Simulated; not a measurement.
**Re chain started as a dimerised line: one chain at several levels of theory**

How many channels does the Re chain started as a dimerised line carry, and how sure is the answer?

Program: an electronic-structure code. Level of theory: DFT PBE, plane waves, PAW; relaxation of a chain's period, in the first sound run; inputs show where later runs differ. Results are calculated unless marked as measured.

This is a report of a sequence of runs, with most program output left out.

In doubt: warnings of the run leave room for a lower electronic state (steps 2, 6, 7), so energies may not be the lowest and differences between runs may mislead.

## Step 1: Starting point

The cell holds 2 atoms: 2 Re. Its edges and angles: a = 7.500 Å, b = 7.500 Å, c = 5.738 Å, α = 90.0°, β = 90.0°, γ = 90.0°. Vacuum lies along a and b. The structure's axis is c.

## Step 2: Relaxing the period, level PBE, cutoff 420 eV

Band widths follow the bond lengths, so the chain is relaxed first. The atoms and the third cell vector are free; the box across stays fixed as vacuum. Moments are seeded so that a magnetic state can form if it lies lower. A Fermi-Dirac smearing is set since the result may be a metal. The pressure printed is a third of the stress's trace over the whole box, vacuum included; only the stress along the axis is relaxed.

Input file input.yaml:

```yaml
crystal:
  lattice:
    - [7.5, 0.0, 0.0]
    - [0.0, 7.5, 0.0]
    - [0.0, 0.0, 5.738]
  atoms:
    - { symbol: Re, position: [0.5, 0.5, 0.0], spin: 2.0 }
    - { symbol: Re, position: [0.5, 0.5, 0.45], spin: 2.0 }
magnetization:
  spin_polarized: true
kpoints:
  mp_grid: { grid: [1, 1, 14] }
scf:
  occupations: { method: fermi_dirac, width: 0.05 }
hamiltonian:
  xc: pbe
relax:
  cell: { fix: [a, b, alpha, beta, gamma] }
  max_steps: 60
```

Run with:

```bash
> dft run input.yaml --threads 4 --pin off --max-ram 8192MiB --backend cpu --events-out ev --progress --plain --runs-dir out
```

Run time: 23 s. Hardware: 4 threads of Arm Neoverse V2, shared host; peak memory 0.6 GiB.

The steps of the relaxation:

```tsv
step	energy less that of the first step (eV)	largest force component (eV/Å)	pressure (GPa)	volume (Å³)
1	0.0000	1.5923	-2.40	322.76
2	-0.8212	1.3560	-1.79	307.03
3	-0.8625	11.1498	3.56	292.35
4	-1.0016	4.5028	-2.96	294.05
5	-1.6298	2.1685	-1.71	278.34
6	-1.8212	1.9318	0.36	262.56
7	-1.9051	0.3256	-0.54	258.16
8	-1.8970	0.0996	0.44	252.31
9	-1.9137	0.0036	-0.13	256.24
10*	-1.9104	0.0033	-0.13	256.24
```

Relaxation steps marked * repeat the geometry before them on a plane-wave basis chosen anew for their cell, so energy and pressure can jump there. Relaxation step 8 was tried and not accepted.

The run keeps the 16 symmetry operations that it works with, so distortions that break them were not tested.

```tsv
cell as run	before	after	change
c (Å)	5.738	4.555	-20.6 %
```

The atoms that moved most (Å, along periodic axes as changes of fractional coordinates times the final cell, across vacuum about the mean position):

```tsv
atom	dx	dy	dz	length
Re1	0.000	0.000	-0.044	0.044
Re2	0.000	0.000	0.044	0.044
```

Final coordinates:

```
Re
1.0
     7.50000    0.00000    0.00000
     0.00000    7.50000    0.00000
     0.00000    0.00000    4.55546
Re
2
Direct
  0.50000 0.50000 0.99035
  0.50000 0.50000 0.45965
```

This step gave:

- energy at zero smearing: -21725.5224 eV
- total moment: 0.5429 μB
- absolute moment: 0.5458 μB
- cell length along the wire: 4.555 Å

Site moment by atom:

```tsv
atom	site moment (μB)
Re1	0.129
Re2	0.129
```

The cell's length comes to 4.555 Å with an absolute moment of 0.55 μB a cell. That is -21 % against the start, more than a small adjustment.

The cell shrank by 20.6 % in its periodic edges. First to last step the energy falls by 1.910 eV, across changes of basis; the largest move, 0.044 Å, is that of Re1 and 1 other atom alike.

## Step 3: The wire at its relaxed period, level PBE, cutoff 420 eV

This step: DFT PBE, plane waves, PAW; channels and complex bands of a perfect chain.

At the relaxed period the Bloch states of the perfect chain are found at each energy: those that move forward count the open channels, and those that decay describe how a disturbance dies away inside the wire itself. An energy step of 0.035 eV is under the 0.039 eV that the program asks for its thermal average at 300 K.

Input file input.yaml:

```yaml
crystal:
  lattice:
    - [7.5, 0.0, 0.0]
    - [0.0, 7.5, 0.0]
    - [0.0, 0.0, 4.5554587056]
  atoms:
    - { symbol: Re, position: [0.5, 0.5, 0.990346964], spin: 0.13 }
    - { symbol: Re, position: [0.5, 0.5, 0.459653036], spin: 0.13 }
magnetization:
  spin_polarized: true
kpoints:
  mp_grid: { grid: [1, 1, 18] }
  band_path: { path: ["Γ", Z], npoints: 60 }
scf:
  occupations: { method: fermi_dirac, width: 0.05 }
hamiltonian:
  xc: pbe
output:
  transmission:
    e_range: [-2, 2]
    de: 0.035
    kmesh: [1, 1]
    reduced_basis: true
    leads: [[0, 0]]
  dos: { projected: true, e_range: [-6, 4] }
  write_potential: true
  write_density: true
  volumetric_format: npy
  elf: true
```

Elapsed: 89 s, on 4 threads; peak memory 0.68 GiB; 5.3 min of CPU time.

Numbers from this step:

* energy at zero smearing: -21725.7305 eV
* absolute moment: 3.908 μB
* channels at the energy nearest the Fermi level, spin up: 3
* channels at the energy nearest the Fermi level, spin down: 3
* conductance of the lead as this run defines it: 3.063 G₀
* band gap: 0 eV

Table of open channels of the lead by energy, zero at the Fermi level:

```tsv
energy (eV)	spin up	spin down
-2.000	1	1
-1.790	3	3
-1.615	3	3
-1.405	1	1
-1.195	0	0
-0.985	2	2
-0.810	3	3
-0.600	3	3
-0.390	3	3
-0.215	3	3
-0.005	3	3
0.205	6	6
0.415	6	6
0.590	6	6
0.800	4	4
1.010	4	4
1.185	4	4
1.395	4	4
1.605	3	3
1.815	1	1
```

Spin up; the slowest values at each energy, most degenerate partners merged, listed up to 1.5 1/Å. Im kz of the slowest decaying states against energy, zero at the Fermi level:

```tsv
energy (eV)	decay 1 (Å⁻¹)	decay 2 (Å⁻¹)	decay 3 (Å⁻¹)	decay 4 (Å⁻¹)
-2.000	0.0938	0.101	0.108	0.126
-1.790	0.112	0.152	1.17	1.24
-1.615	0.109	0.174	1.14	1.22
-1.405	0.0968	0.183	0.228	0.231
-1.195	0.0135	0.0716	0.179	0.296
-0.985	0.00894	0.163	0.324	0.328
-0.810	0.142	0.330	0.335	1.04
-0.600	0.107	0.322	0.328	1.02
-0.390	0.0765	0.296	0.303	0.989
-0.215	0.0575	0.258	0.266	0.964
-0.005	0.03	0.173	0.187	0.934
0.205	0.902	1.000	1.19	1.37
0.415	0.869	0.971	1.16	1.35
0.590	0.841	0.947	1.14	1.33
0.800	0.0934	0.113	0.805	0.917
1.010	0.272	0.278	0.767	0.886
1.185	0.348	0.352	0.734	0.859
1.395	0.414	0.416	0.691	0.826
1.605	0.106	0.465	0.467	0.644
1.815	0.0721	0.167	0.506	0.507
```

Spin down; the slowest values at each energy, most degenerate partners merged, listed up to 1.5 1/Å. Im kz of the slowest decaying states against energy, zero at the Fermi level:

```tsv
energy (eV)	decay 1 (Å⁻¹)	decay 2 (Å⁻¹)	decay 3 (Å⁻¹)	decay 4 (Å⁻¹)
-2.0000	0.0938	0.101	0.108	0.126
-1.7550	0.112	0.158	1.16	1.23
-1.5100	0.104	0.159	0.160	0.180
-1.2650	0.00428	0.0820	0.182	0.279
-0.9850	0.00894	0.163	0.324	0.328
-0.7400	0.131	0.330	0.335	1.04
-0.4950	0.0902	0.312	0.318	1.00
-0.2500	0.0612	0.267	0.275	0.969
-0.0050	0.0300	0.173	0.187	0.934
0.2400	0.897	0.995	1.18	1.36
0.4850	0.858	0.962	1.15	1.34
0.7650	0.0329	0.811	0.922	1.12
1.0100	0.272	0.278	0.767	0.886
1.2550	0.372	0.375	0.720	0.848
1.5000	0.0436	0.441	0.443	0.668
1.7450	0.150	0.493	0.495	0.610
```

Electronic bands along the path, in eV, zero at the Fermi level:

```tsv
point	up 15	up 16	up 17	up 18	down 15	down 16	down 17	down 18
Γ	0.76	0.77	1.48	1.77	0.76	0.77	1.48	1.77
halfway	0.47	0.48	0.50	0.73	0.47	0.48	0.50	0.73
Z	-1.01	-1.01	-0.96	0.08	-1.01	-1.01	-0.96	0.08
```

Site moment by atom:

```tsv
atom	site moment (μB)
Re1	1.03
Re2	-1.03
```

Spin density in the ca plane at fractional y = 0.500, with atoms of Re within 0.2 Å of it.

Ten even steps from '0' (-0.46 e/Å³) to '9' (0.45 e/Å³), each cell a mean:
```
55555555555555
55555555555555
55555555555555
55555555555555
55555555555555
55554444455555
55554444445555
65554433445556
87554211345568
97544200345569
87643212345567
77643222345667
97643201345568
97554201345569
76554323445566
55554444445555
55554444445555
55555444555555
55555555555555
55555555555555
55555555555555
55555555555555
55555555555555
```
Columns run along c (4.6 Å), rows up along a (7.5 Å). Atoms in or near the plane, at fractional coordinates: Re at (0.99, 0.50), Re at (0.46, 0.50).

ELF in the ca plane at fractional y = 0.500, with atoms of Re within 0.2 Å of it. It is the smooth field of the valence electrons, not physical close to the nuclei.

Values, 23 rows by 14 columns, each cell a mean:
```
0.01 0.01 0.01 0.01 0.01 0.01 0.01 0.01 0.00 0.00 0.00 0.00 0.00 0.01
0.02 0.02 0.02 0.02 0.02 0.02 0.02 0.02 0.02 0.02 0.01 0.02 0.02 0.02
0.05 0.05 0.05 0.05 0.05 0.05 0.05 0.05 0.05 0.05 0.05 0.05 0.05 0.05
0.11 0.12 0.13 0.14 0.13 0.12 0.11 0.11 0.11 0.12 0.12 0.12 0.11 0.11
0.18 0.21 0.24 0.27 0.24 0.20 0.18 0.18 0.19 0.22 0.23 0.22 0.19 0.18
0.25 0.30 0.37 0.41 0.37 0.30 0.25 0.25 0.29 0.34 0.36 0.33 0.28 0.25
0.28 0.34 0.45 0.52 0.44 0.33 0.28 0.28 0.33 0.42 0.46 0.41 0.32 0.28
0.28 0.32 0.43 0.52 0.43 0.31 0.28 0.28 0.31 0.42 0.48 0.40 0.31 0.28
0.45 0.37 0.37 0.46 0.37 0.37 0.45 0.42 0.33 0.37 0.43 0.35 0.34 0.42
0.70 0.60 0.41 0.39 0.42 0.62 0.70 0.68 0.53 0.34 0.35 0.35 0.55 0.69
0.56 0.66 0.48 0.37 0.50 0.67 0.55 0.62 0.66 0.37 0.29 0.40 0.66 0.61
0.44 0.64 0.50 0.36 0.52 0.65 0.43 0.55 0.67 0.39 0.28 0.42 0.67 0.53
0.69 0.64 0.44 0.37 0.45 0.66 0.69 0.69 0.59 0.35 0.32 0.37 0.61 0.70
0.58 0.46 0.37 0.42 0.38 0.48 0.59 0.55 0.40 0.35 0.40 0.34 0.42 0.56
0.30 0.31 0.41 0.50 0.40 0.31 0.30 0.29 0.30 0.40 0.47 0.39 0.30 0.30
0.28 0.34 0.45 0.53 0.44 0.33 0.28 0.28 0.33 0.42 0.48 0.41 0.32 0.28
0.27 0.33 0.42 0.47 0.41 0.32 0.27 0.27 0.31 0.38 0.41 0.37 0.31 0.27
0.21 0.24 0.30 0.32 0.29 0.24 0.21 0.21 0.23 0.27 0.28 0.26 0.23 0.21
0.13 0.15 0.17 0.18 0.17 0.15 0.13 0.13 0.14 0.15 0.16 0.15 0.14 0.13
0.07 0.08 0.08 0.08 0.08 0.08 0.07 0.07 0.07 0.07 0.07 0.07 0.07 0.07
0.03 0.03 0.03 0.03 0.03 0.03 0.03 0.03 0.03 0.02 0.02 0.02 0.03 0.03
0.01 0.01 0.01 0.01 0.01 0.01 0.01 0.01 0.01 0.01 0.01 0.01 0.01 0.01
0.01 0.01 0.00 0.00 0.00 0.01 0.01 0.00 0.00 0.00 0.00 0.00 0.00 0.00
```
Columns run along c (4.6 Å), rows up along a (7.5 Å). Atoms in or near the plane, at fractional coordinates: Re at (0.99, 0.50), Re at (0.46, 0.50).

Valence density in the ca plane at fractional y = 0.500, with atoms of Re within 0.2 Å of it. It is the smooth field of the valence electrons, not physical close to the nuclei.

Values in e/Å³, 23 rows by 14 columns, each cell a mean:
```
0.0 0.0 0.0 0.0 0.0 0.0 0.0 0.0 0.0 0.0 0.0 0.0 0.0 0.0
0.0 0.0 0.0 0.0 0.0 0.0 0.0 0.0 0.0 0.0 0.0 0.0 0.0 0.0
0.0 0.0 0.0 0.0 0.0 0.0 0.0 0.0 0.0 0.0 0.0 0.0 0.0 0.0
0.0 0.0 0.0 0.0 0.0 0.0 0.0 0.0 0.0 0.0 0.0 0.0 0.0 0.0
0.0 0.0 0.0 0.0 0.0 0.0 0.0 0.0 0.0 0.0 0.0 0.0 0.0 0.0
0.0 0.0 0.0 0.0 0.0 0.0 0.0 0.0 0.0 0.0 0.0 0.0 0.0 0.0
0.1 0.1 0.1 0.1 0.1 0.1 0.1 0.1 0.1 0.1 0.1 0.1 0.1 0.1
0.3 0.3 0.2 0.2 0.2 0.3 0.3 0.3 0.2 0.2 0.2 0.2 0.2 0.3
1.2 0.8 0.5 0.4 0.5 0.9 1.2 1.1 0.6 0.3 0.3 0.4 0.6 1.1
4.4 2.9 1.3 0.8 1.4 3.1 4.5 4.0 2.0 0.7 0.5 0.8 2.2 4.0
6.6 5.1 2.2 1.2 2.4 5.4 6.7 6.4 3.8 1.2 0.7 1.4 4.1 6.4
6.8 5.6 2.5 1.3 2.7 5.9 6.8 6.7 4.2 1.4 0.7 1.5 4.6 6.7
5.6 3.8 1.6 1.0 1.8 4.0 5.6 5.1 2.7 0.9 0.6 1.0 3.0 5.2
2.3 1.5 0.8 0.6 0.8 1.6 2.3 2.0 1.0 0.5 0.4 0.5 1.1 2.1
0.5 0.4 0.3 0.3 0.3 0.4 0.5 0.4 0.3 0.2 0.2 0.2 0.3 0.4
0.1 0.1 0.1 0.1 0.1 0.1 0.1 0.1 0.1 0.1 0.1 0.1 0.1 0.1
0.1 0.1 0.1 0.1 0.1 0.1 0.1 0.1 0.1 0.0 0.0 0.0 0.1 0.1
0.0 0.0 0.0 0.0 0.0 0.0 0.0 0.0 0.0 0.0 0.0 0.0 0.0 0.0
0.0 0.0 0.0 0.0 0.0 0.0 0.0 0.0 0.0 0.0 0.0 0.0 0.0 0.0
0.0 0.0 0.0 0.0 0.0 0.0 0.0 0.0 0.0 0.0 0.0 0.0 0.0 0.0
0.0 0.0 0.0 0.0 0.0 0.0 0.0 0.0 0.0 0.0 0.0 0.0 0.0 0.0
0.0 0.0 0.0 0.0 0.0 0.0 0.0 0.0 0.0 0.0 0.0 0.0 0.0 0.0
0.0 0.0 0.0 0.0 0.0 0.0 0.0 0.0 0.0 0.0 0.0 0.0 0.0 0.0
```
Columns run along c (4.6 Å), rows up along a (7.5 Å). Atoms in or near the plane, at fractional coordinates: Re at (0.99, 0.50), Re at (0.46, 0.50).

By hand: the program gives 4.2194 × 10^14 S/m² over the cell's cross-section of 56.25 Å² = 5.625 × 10^-19 m², so one cell conducts 2.373 × 10^-4 S. Divided by G0 = 2e²/h = 7.748 × 10^-5 S this is 3.06 G0, a resistance of 4.21 kΩ.

At the computed energy nearest the Fermi level there are 3 spin-up and 3 spin-down channels, and the thermal average gives 3.06 G₀. The absolute moment is 3.91 μB here against 0.55 μB at the end of the relaxation, so the two runs did not end in the same magnetic state.

## Step 4: Relaxation of atoms and period

This step: DFT PBEsol, plane waves, PAW; relaxation of a chain's period.

The relaxation is repeated under another functional. PBEsol weakens PBE's gradient terms and usually lands between LDA and PBE.

input.yaml, the sections that differ from step 3:

```yaml
crystal:
  lattice:
    - [7.5, 0.0, 0.0]
    - [0.0, 7.5, 0.0]
    - [0.0, 0.0, 5.738]
  atoms:
    - { symbol: Re, position: [0.5, 0.5, 0.0], spin: 2.0 }
    - { symbol: Re, position: [0.5, 0.5, 0.45], spin: 2.0 }
kpoints:
  mp_grid: { grid: [1, 1, 14] }
hamiltonian:
  xc: pbesol
relax:
  cell: { fix: [a, b, alpha, beta, gamma] }
  max_steps: 60
# magnetization, scf: as in step 3
# output: removed
```

Run time: 33 s. Hardware: 4 threads; peak memory 0.6 GiB.

Relaxation path:

```tsv
step	energy less that of the first step (eV)	largest force component (eV/Å)	pressure (GPa)	volume (Å³)
1	0.0000	1.7299	-2.62	322.76
2	-0.9387	1.5646	-2.02	307.04
3	-1.3613	9.8190	2.91	294.82
4	-1.3345	4.7388	-3.18	293.98
5	-1.6070	7.7214	2.42	286.89
6	-1.9910	1.6000	-1.38	286.98
7	-2.1617	0.0732	-0.73	275.20
8	-2.3361	1.9022	0.20	259.29
9	-2.2453	1.7994	2.03	243.56
10	-2.4119	1.0029	0.19	254.63
11	-2.4374	0.0998	-0.18	252.32
12	-2.4380	0.0693	-0.20	252.81
13	-2.4384	0.0021	-0.12	252.59
14*	-2.4356	0.0033	-0.12	252.59
```

Relaxation steps marked * repeat the geometry before them on a plane-wave basis chosen anew for their cell, so energy and pressure can jump there. Relaxation steps 4, 9 were tried and not accepted.

The run keeps the 16 symmetry operations that it works with, so distortions that break them were not tested.

```tsv
cell as run	before	after	change
c (Å)	5.738	4.490	-21.7 %
```

The atoms that moved most (Å, along periodic axes as changes of fractional coordinates times the final cell, across vacuum about the mean position):

```tsv
atom	dx	dy	dz	length
Re1	0.000	0.000	-0.059	0.059
Re2	0.000	0.000	0.059	0.059
```

Final coordinates:

```xyz
2
Lattice="7.5000 0.0000 0.0000 0.0000 7.5000 0.0000 0.0000 0.0000 4.4904" Properties=species:S:1:pos:R:3
Re    3.7500    3.7500   -0.0586
Re    3.7500    3.7500    2.0793
```

The cell's length comes to 4.490 Å, -1.4 % against the first run, with an absolute moment of 0.37 μB a cell. That is -22 % against the start, more than a small adjustment.

The cell shrank by 21.7 % in its periodic edges. From the first step to the last the energy fell by 2.436 eV, across changes of basis, and the largest move was 0.06 Å (Re1 and 1 other atom alike).

## Step 5: The perfect wire, level PBEsol, cutoff 420 eV

This step: DFT PBEsol, plane waves, PAW; channels and complex bands of a perfect chain.

The channels are counted again under PBEsol, at the period that it gave.

Input file input.yaml:

```yaml
crystal:
  lattice:
    - [7.5, 0.0, 0.0]
    - [0.0, 7.5, 0.0]
    - [0.0, 0.0, 4.4904335432]
  atoms:
    - { symbol: Re, position: [0.5, 0.5, 0.986944884], spin: 0.09 }
    - { symbol: Re, position: [0.5, 0.5, 0.463055116], spin: 0.09 }
magnetization:
  spin_polarized: true
kpoints:
  mp_grid: { grid: [1, 1, 18] }
  band_path: { path: ["Γ", Z], npoints: 60 }
scf:
  occupations: { method: fermi_dirac, width: 0.05 }
hamiltonian:
  xc: pbesol
output:
  transmission:
    e_range: [-2, 2]
    de: 0.035
    kmesh: [1, 1]
    reduced_basis: true
    leads: [[0, 0]]
  dos: { projected: true, e_range: [-6, 4] }
```

Run time: 88 s. Hardware: 4 threads; peak memory 0.68 GiB.

At the computed energy nearest the Fermi level there are 3 spin-up and 3 spin-down channels, and the thermal average gives 3.47 G₀. The absolute moment is 3.41 μB here against 0.37 μB at the end of the relaxation, so the two runs did not end in the same magnetic state.

## Step 6: The relaxed wire, cutoff 500 eV

This step: DFT r2SCAN, plane waves, PAW; relaxation of a chain's period.

The relaxation is repeated under another functional. r2SCAN also reads the kinetic-energy density; it often gives larger moments and wider gaps than PBE, at a higher cost. Against the first PBE run of this kind, the cutoff is 500 eV against 420.

input.yaml, the sections that differ from step 5:

```yaml
crystal:
  lattice:
    - [7.5, 0.0, 0.0]
    - [0.0, 7.5, 0.0]
    - [0.0, 0.0, 5.738]
  atoms:
    - { symbol: Re, position: [0.5, 0.5, 0.0], spin: 2.0 }
    - { symbol: Re, position: [0.5, 0.5, 0.45], spin: 2.0 }
kpoints:
  mp_grid: { grid: [1, 1, 14] }
hamiltonian:
  xc: r2scan
relax:
  cell: { fix: [a, b, alpha, beta, gamma] }
  max_steps: 60
# magnetization, scf: as in step 5
# output: removed
```

It took 60 s on 4 threads; peak memory 1.3 GiB.

Relaxation path:

```tsv
step	energy less that of the first step (eV)	largest force component (eV/Å)	pressure (GPa)	volume (Å³)
1	0.0000	0.8537	-1.96	322.76
2	-0.5157	0.3107	-1.82	306.78
3	-0.9596	0.2279	-1.32	291.05
4	-1.2211	0.4584	-0.33	275.14
5	-1.2515	0.0366	-0.24	273.26
6	-1.2525	0.0175	-0.06	271.89
7	-1.2527	0.0039	-0.11	272.25
8*	-1.2517	0.0039	-0.11	272.25
```

Relaxation steps marked * repeat the geometry before them on a plane-wave basis chosen anew for their cell, so energy and pressure can jump there.

Forces are held to the 16 operations that the run works with; a distortion that breaks them can't arise in this run.

```tsv
cell as run	before	after	change
c (Å)	5.738	4.840	-15.6 %
```

The atoms that moved most (Å, along periodic axes as changes of fractional coordinates times the final cell, across vacuum about the mean position):

```tsv
atom	dx	dy	dz	length
Re1	0.000	0.000	-0.121	0.121
Re2	0.000	0.000	0.121	0.121
```

Final coordinates:

```
Re
1.0
     7.50000    0.00000    0.00000
     0.00000    7.50000    0.00000
     0.00000    0.00000    4.84005
Re
2
Cartesian
  3.7500 3.7500 -0.1212
  3.7500 3.7500 2.2992
```

The cell's length comes to 4.840 Å, +6.2 % against the first run, with an absolute moment of 5.88 μB a cell. The two atoms stand evenly on a line, so the true period is half of it. That is -16 % against the start, more than a small adjustment.

## Step 7: The wire at its relaxed period, level r2SCAN, cutoff 500 eV

This step: DFT r2SCAN, plane waves, PAW; channels and complex bands of a perfect chain.

The channels are counted again under r2SCAN, at the period that it gave. Its window is narrower, to save time.

Input file input.yaml:

```yaml
crystal:
  lattice:
    - [7.5, 0.0, 0.0]
    - [0.0, 7.5, 0.0]
    - [0.0, 0.0, 4.840051343]
  atoms:
    - { symbol: Re, position: [0.5, 0.5, 0.974958301], spin: 1.79 }
    - { symbol: Re, position: [0.5, 0.5, 0.475041699], spin: 1.79 }
magnetization:
  spin_polarized: true
kpoints:
  mp_grid: { grid: [1, 1, 17] }
  band_path: { path: ["Γ", Z], npoints: 60 }
scf:
  occupations: { method: fermi_dirac, width: 0.05 }
hamiltonian:
  xc: r2scan
output:
  transmission:
    e_range: [-0.7, 0.7]
    de: 0.035
    kmesh: [1, 1]
    reduced_basis: true
    leads: [[0, 0]]
  dos: { projected: true, e_range: [-6, 4] }
```

The job ended after 39 s (4 threads; peak memory 1.1 GiB).

Open channels of the lead against energy, zero at the Fermi level:

```tsv
energy (eV)	spin up	spin down
-0.700	4	3
-0.665	4	3
-0.630	4	4
-0.595	4	4
-0.560	4	4
-0.525	4	4
-0.490	4	4
-0.420	4	4
-0.385	4	4
-0.350	3	4
-0.315	3	4
-0.280	3	4
-0.245	3	4
-0.210	3	4
-0.175	3	4
-0.140	3	4
-0.105	3	4
-0.070	3	4
-0.035	3	4
0.000	3	4
0.035	3	4
0.070	3	4
0.105	3	4
0.140	3	4
0.175	3	4
0.210	3	4
0.245	3	4
0.280	3	4
0.315	3	4
0.350	3	4
0.385	3	4
0.420	3	4
0.490	3	4
0.525	3	4
0.560	3	4
0.595	3	4
0.630	3	4
0.665	3	4
0.700	3	5
```

At the computed energy nearest the Fermi level there are 3 spin-up and 4 spin-down channels, and the thermal average gives 3.50 G₀.

(Part 1 of 2 ends here.)

[Logs are printed without paths, hosts, clocks, repeated set-up lines and the standing remarks that a program may print on its own settings, such as how far it seeks lower states.]

[Hosts, paths, dates, database ids (printed as entryN), source tags and the programs' standing remarks are cut or masked in the printed files.]
